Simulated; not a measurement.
# CsSbSe3 (model cell, started as cubic perovskite with Sb in the octahedra), mode at Γ of 65.7i cm⁻¹, pattern of space group no. 160: energy from the parent against largest atomic shift, fitted and tested on a withheld row

System: CsSbSe3 (model cell, started as cubic perovskite with Sb in the octahedra), mode at Γ of 65.7i cm⁻¹, pattern of space group no. 160, 1 Cs, 1 Sb and 3 Se in the cell. Cell as run: a = 5.382, b = 5.382, c = 5.382 Å, angles 90.0, 90.0, 90.0°, 5 atoms. From the study “What CsSbSe3 (model cell, started as cubic perovskite with Sb in the octahedra) distorts into”.

Method: DFT PBEsol, scalar-relativistic, plane waves, PAW; PAW set soft_1. Settings shared by all rows: cutoff 420 eV, Methfessel-Paxton occupations, smearing width 0.2 eV. Each path keeps the symmetry of its pattern, so a lower phase may lie along a pattern not tried. An optical mode within 15 cm⁻¹ of zero is at the mercy of small errors in the force constants, and even its sign is uncertain. Spin-orbit coupling is left out, which can matter for the heavy elements here. The starting cell was built on a prototype and not taken from a measurement, so the phase need not exist.

Computed values, one withheld:

```tsv
largest atomic shift (Å)	energy from the parent (meV/atom)
0	0.00
0.04	-0.62
0.08	-2.43
0.14	?
0.22	-15.95
0.32	-27.72
0.45	-35.84
0.6	-21.81
```

Q: Fit the rows given and predict the energy from the parent at largest atomic shift = 0.14 Å.

**Law.** Measured from the parent, where it is zero, the energy is expanded in even powers of the amplitude, as for a mode whose two signs are alike. In symbols, E = c2 u² + c4 u⁴ + c6 u⁶, with energy from the parent in meV/atom.

**Fit.** Least squares on 6 rows gives c2 = -383.888, c4 = 1181.52 and c6 = -787.385.

```tsv
largest atomic shift (Å)	computed	fit	computed − fit
0.04	-0.62	-0.611	-0.009
0.08	-2.43	-2.409	-0.021
0.22	-15.95	-15.902	-0.048
0.32	-27.72	-27.766	0.046
0.45	-35.84	-35.826	-0.014
0.6	-21.81	-21.811	0.001
```

The quadratic term is negative, so the parent is unstable along this mode; the fit's minimum lies at u = 0.452 Å, 35.8 meV/atom down.

**Prediction.** At largest atomic shift = 0.14 Å the law predicts -7.076 meV/atom. The computed value is -7.13 meV/atom, 0.054 below the prediction. The row lies between fitted rows, so this is an interpolation. The miss is 1.8 times the rms residual of the fit, 0.030.

Wall times in the study that this comes from, which may hold more runs than are used here (PBEsol, CsSbSe3, cutoff 420 eV), all on 4 threads of Arm Neoverse V2, shared host:

| run | atoms | k-mesh | q-mesh | runs | wall time |
| --- | --- | --- | --- | --- | --- |
| SCF | 5 | 4×4×4 | – | 1 | 1.5 s |
| cell relaxation | 5 | 4×4×4 | – | 1 | 4.3 s |
| cell relaxation | 5 | 8×8×8 | – | 3 | 10 s to 2.6 min each |
| DFPT phonons | 5 | 8×8×8 | – | 1 | 88 s |
| DFPT phonons | 5 | 8×8×8 | 2×2×2 | 1 | 6.7 min |
| SCF | 10 | 8×8×4 | – | 8 | 14 to 21 s each |
| cell relaxation | 10 | 8×8×4 | – | 2 | 37 to 98 s each |
| DFPT phonons | 10 | 8×8×4 | – | 1 | 14 min |
| SCF | 5 | 8×8×8 | – | 17 | 3.2 to 14 s each |
| cell relaxation | 5 | 8×8×6 | – | 1 | 38 s |
| DFPT phonons | 5 | 8×8×6 | – | 1 | 2.6 min |

[Logs are printed without paths, hosts, clocks, repeated set-up lines and the standing remarks that a program may print on its own settings, such as how far it seeks lower states.]

[Hosts, paths, dates, database ids (printed as entryN), source tags and the programs' standing remarks are cut or masked in the printed files.]
